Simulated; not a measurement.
# Relaxation energies, trap level and residence time of an excess hole in a model of glassy 38BaO-62TiO2

## Problem

In a glassy dielectric, a hole that the network has trapped no longer carries current, but it leaves charge behind and puts a level in the gap. How deep the level lies and how soon the hole escapes bear on leakage and on the persistence of stored charge.

A periodic model of barium titanate glass with 110 atoms is relaxed in its neutral state, which gives the structure $R_0$. One electron is then removed, a uniform background keeps the cell neutral on average, and the atoms relax to $R_q$. Both charge states are computed on both structures. $E_0$ and $E_q$ denote the energies of the neutral and the charged cell.

| quantity | symbol | value | unit | origin |
| --- | --- | --- | --- | --- |
| energy of the neutral cell on its own structure R₀, less −198936 eV | $E_0(R_0)$ | 0.16138 | eV | computed [1] |
| energy of the charged cell on R₀ (first step of its relaxation), same zero | $E_q(R_0)$ | −6.86155 | eV | computed [1] |
| energy of the charged cell on its relaxed structure R_q | $E_q(R_q)$ | −7.23650 | eV | computed [1] |
| energy of the neutral cell on R_q | $E_0(R_q)$ | 1.2056 | eV | computed [1] |
| highest filled level of the neutral cell on R₀, on the runs' scale (zero at the mean electrostatic potential) | $\epsilon_0(R_0)$ | 7.1400 | eV | computed [1] |
| highest filled level of the neutral cell on R_q | $\epsilon_0(R_q)$ | 8.8827 | eV | computed [1] |
| the same level in the charged cell on R_q (now empty in one spin) | $\epsilon_q(R_q)$ | 7.9769 | eV | computed [1] |
| distance from the highest filled to the lowest empty level of the neutral cell on R₀, zone centre (either may be an isolated state) | $E_g$ | 2.90 | eV | computed [1] |
| temperature | $T$ | 300 | K | chosen condition |
| attempt frequency | $\nu$ | 1.00×10¹³ | 1/s | assumed, of the order of a lattice vibration |
| unscreened image energy of a unit point charge in this cell, αe²/(8πε₀V^(1/3)) | $u$ | 1.73 | eV | from the cell, by an Ewald sum |

[1] Computed: unnamed code, Kohn-Sham DFT, PBE, PAW, plane waves; PAW set soft_1.

Constants: $k_B$ = 8.6173×10⁻⁵ eV/K.

(a) Find the relaxation energy of the charged cell and the strain energy left in the neutral network. Would equal parabolas describe them?

(b) Find how far the vertical level of the hole moves between $R_0$ and $R_q$.

(c) Test whether the mean of two eigenvalues gives the vertical level on $R_q$, and interpret their difference.

(d) Estimate how long the hole stays trapped at 300 K.

## Two relaxation energies from four total energies

Each charge state has its own energy surface. The energies gained by relaxing on them are

$$\lambda_q=E_q(R_0)-E_q(R_q),\qquad \lambda_0=E_0(R_q)-E_0(R_0).$$

The numbers are

$$\lambda_q=-6.86155-(-7.23650)=0.375\ \text{eV},$$

$$\lambda_0=1.2056-0.16138=1.04\ \text{eV}.$$

Suppose that one coordinate $Q$ leads from $R_0$ at $Q=0$ to $R_q$ at $Q=Q_0$, and that both surfaces are parabolas:

$$E_0(Q)=E_0(R_0)+\tfrac12K_0Q^2,\qquad E_q(Q)=E_q(R_q)+\tfrac12K_q(Q-Q_0)^2.$$

Then $\lambda_0=\tfrac12K_0Q_0^2$ and $\lambda_q=\tfrac12K_qQ_0^2$, which are equal only if $K_0=K_q$. The computed pair is far from equal.

The spin moments show where the hole sits after relaxation.

Atoms with the largest spin moments in the charged, relaxed cell (moments in spheres about the atoms) (computed: unnamed code, Kohn-Sham DFT, PBE, PAW, plane waves; PAW set soft_1):

| atom | moment (μB) | share of the summed magnitudes |
| --- | --- | --- |
| O | 0.45 | 0.47 |
| O | 0.33 | 0.34 |
| O | 0.049 | 0.051 |

Two oxygen atoms carry most of the spin, so the trapped state is a hole on a pair of oxygen sites.

## The move of the vertical level

The vertical level is the energy difference at fixed atoms, $V(R)=E_0(R)-E_q(R)$. It is minus the energy needed to remove an electron. On the two structures,

$$V(R_0)=0.16138-(-6.86155)=7.0229\ \text{eV},$$

$$V(R_q)=1.2056-(-7.23650)=8.4421\ \text{eV}.$$

Regrouping the four energies gives an identity:

$$V(R_q)-V(R_0)=[E_0(R_q)-E_0(R_0)]+[E_q(R_0)-E_q(R_q)]=\lambda_0+\lambda_q.$$

The sum is $1.04+0.375=1.42$ eV, and the direct difference of the levels is 1.4192 eV. This checks the arithmetic, not the physics. The level rises by about half of the computed gap of 2.90 eV.

The eigenvalue of the neutral cell moves further:

$$\Delta\epsilon=8.8827-7.1400=1.74\ \text{eV}.$$

The next section explains the excess.

## The vertical level as an integral over occupation

Let the orbitals $\psi_j$ have occupations $f_j$ and density $n=\sum_jf_j|\psi_j|^2$. The Kohn–Sham energy is

$$E=\sum_jf_j\langle\psi_j|\hat t|\psi_j\rangle+F[n],\qquad v=\frac{\delta F}{\delta n},$$

where $\hat t$ is the kinetic operator and $F$ holds all other terms. Differentiation, with $(\hat t+v)\psi_j=\epsilon_j\psi_j$, gives

$$\frac{\partial E}{\partial f_i}=\langle\psi_i|\hat t+v|\psi_i\rangle+\sum_jf_j\epsilon_j\frac{\partial}{\partial f_i}\langle\psi_j|\psi_j\rangle=\epsilon_i.$$

The last sum vanishes because the orbitals stay normalised. This is Janak's theorem. Filling the trapped level from $f=0$ to $f=1$ at fixed atoms therefore costs

$$V(R_q)=\int_0^1\epsilon(f)\,df.$$

The approximation is to take $\epsilon$ as linear, $\epsilon(f)=\epsilon_q(R_q)+Uf$, with $U=\epsilon_0(R_q)-\epsilon_q(R_q)$. The integral becomes

$$V_{\rm SJ}=\epsilon_q(R_q)+\tfrac12U=\tfrac12[\epsilon_0(R_q)+\epsilon_q(R_q)].$$

With the two eigenvalues,

$$V_{\rm SJ}=\tfrac12(8.8827+7.9769)=8.4298\ \text{eV},$$

$$U=8.8827-7.9769=0.906\ \text{eV}.$$

Since $U=d^2E/df^2$, it is the curvature of the energy with electron number. Its positive sign shows that the self-interaction of the localised state outweighs the opposing interaction with periodic images and background.

In the linear model the filled eigenvalue lies $U/2$ above the vertical level. On $R_0$ the corresponding distance is

$$\delta(R_0)=\epsilon_0(R_0)-V(R_0)=7.1400-7.0229=0.12\ \text{eV}.$$

The offset is thus larger on $R_q$, and this growth is why the eigenvalue moves further than the vertical level.

## Thermal release

To return to the frontier level of the unrelaxed network, the hole must regain $E_q(R_0)-E_q(R_q)=\lambda_q$. This is taken as the barrier. For a classical coordinate of mass $M$ in a harmonic well of stiffness $K$, the outward flux at barrier height $\lambda_q$ is the density there times the mean outward velocity:

$$\frac1\tau=\sqrt{\frac{K}{2\pi k_BT}}\,e^{-\lambda_q/k_BT}\int_0^\infty v\sqrt{\frac{M}{2\pi k_BT}}\,e^{-Mv^2/2k_BT}\,dv.$$

The integral is $\sqrt{k_BT/2\pi M}$, so

$$\frac1\tau=\frac1{2\pi}\sqrt{\frac KM}\,e^{-\lambda_q/k_BT}=\nu e^{-\lambda_q/k_BT}.$$

At 300 K,

$$\tau=\frac{1}{1.00\times10^{13}\ \text{s}^{-1}}\exp\!\left[\frac{0.375\ \text{eV}}{(8.6173\times10^{-5}\ \text{eV/K})(300\ \text{K})}\right]=2.0\times10^{-7}\ \text{s}.$$

| step | symbol | value | unit |
| --- | --- | --- | --- |
| relaxation energy of the charged cell | $\lambda_q$ | 0.375 | eV |
| strain energy of the neutral network on R_q | $\lambda_0$ | 1.04 | eV |
| vertical level on R₀ from total energies | $V(R_0)$ | 7.0229 | eV |
| vertical level on R_q from total energies | $V(R_q)$ | 8.4421 | eV |
| move of the neutral cell's eigenvalue into the gap | $\Delta\epsilon$ | 1.74 | eV |
| sum of the relaxation energies | $\lambda_q+\lambda_0$ | 1.42 | eV |
| Slater–Janak estimate of the vertical level on R_q | $V_{\rm SJ}$ | 8.4298 | eV |
| curvature, the eigenvalue when filled less when empty | $U$ | 0.906 | eV |
| eigenvalue on R₀ against the vertical level there | $\delta(R_0)$ | 0.12 | eV |
| residence time | $\tau$ | 2.0×10⁻⁷ | s |

## What the comparisons establish

| quantity | this estimate | held against | unit | estimate less reference |
| --- | --- | --- | --- | --- |
| vertical level on R_q: midpoint of two eigenvalues against the difference of total energies | 8.4298 | 8.4421 (a) | eV | −0.012 |
| the neutral cell's eigenvalue alone against the same difference | 8.8827 | 8.4421 (a) | eV | +0.44 |
| relaxation energy of the charged cell against the strain energy of the neutral one (equal for equal parabolas) | 0.375 | 1.04 (a) | eV | −0.665 (−64 %) |

(a) Full calculation, as in [1].

The references are total-energy results from the same PBE calculations, not measurements. The midpoint works: it lies 0.012 eV below the energy difference, about one per cent of $U$. A chord below the mean of its curve would mean that $\epsilon(f)$ is slightly concave. The test supports linearity in occupation but cannot validate the functional, which enters both sides. The neutral eigenvalue alone is 0.44 eV too high, close to the expected $U/2$.

Equal parabolas fail. Different stiffness alone would require $K_0$ to be nearly three times $K_q$. A second cause is a more extended state of the hole on $R_0$, below the trapped state's own parabola, which reduces $\lambda_q$. The full calculation shows such a state: on $R_0$ the spin is spread over many oxygen atoms, none with more than roughly 0.08 μB. The four energies do not fix how much of the inequality is due to each cause.

Finite size matters for the energies themselves. The strain energy $\lambda_0$ lacks $u(1/\varepsilon_\infty-1/\varepsilon_s)$, because the displaced ions keep the polarisation of the hole. Because the hole is spread out on $R_0$ and localised only on $R_q$, $\lambda_q$ is instead too large, by up to about $u/\varepsilon_s$. The dielectric constants of this model were not computed. With rough values of 5 for $\varepsilon_\infty$ and 20 for $\varepsilon_s$, the missing term is about 0.3 eV and the excess at most about 0.1 eV. Both corrections would widen the inequality of $\lambda_0$ and $\lambda_q$.

PBE also spreads excess carriers too readily and understates both relaxation energies and the gap. At 300 K, a change of only 0.06 eV in the barrier changes $\tau$ tenfold. The result of 0.2 microseconds is therefore a rough scale for release from this trap, uncertain by several powers of ten. A barrier above $\lambda_q$ would lengthen it.

## Range of validity

- **Temperature.** The rate formula needs $k_BT\ll\lambda_q$ and classical atomic motion. At the assumed frequency a vibrational quantum is roughly 0.04 eV, above $k_BT$ at 300 K, so room temperature is near the lower edge. On cooling, tunnelling takes over.
- **Size.** The image energy falls only as $V^{-1/3}$, where $V$ here is the cell volume. Small cells need the corrections above, and their frontier level is not a mobility edge.
- **Doping.** The holes must be far apart. At higher density their repulsion and direct hops between traps alter the level and the residence time.
- **Coupling.** The hole must bind to a local distortion. For weak coupling $\lambda_q$ tends to zero, and disorder alone determines whether the hole is localised. For large distortions the parabolas fail, but the four-energy identity remains exact.

Another sample of the glass would contain other traps, so these values describe one site and not an average for the material.

Wall times in the study that this comes from, which may hold more runs than are used here (Ba8Ti13O34, 110 atoms, k-mesh 1×1×1, cutoff 420 eV), all on 4 threads of Intel Xeon Platinum 8488C (Sapphire Rapids), shared host:

| run | level | charge | runs | wall time |
| --- | --- | --- | --- | --- |
| relaxation of atoms | PBE | 0 | 1 | 8.2 min |
| SCF and DOS | PBE | 0 | 2 | 35 to 45 s each |
| relaxation of atoms | PBE, spin-polarised | -1 | 1 | 11 min |
| SCF and DOS | PBE, spin-polarised | +1 | 2 | 97 s to 1.7 min each |
| relaxation of atoms | PBE, spin-polarised | +1 | 1 | 14 min |
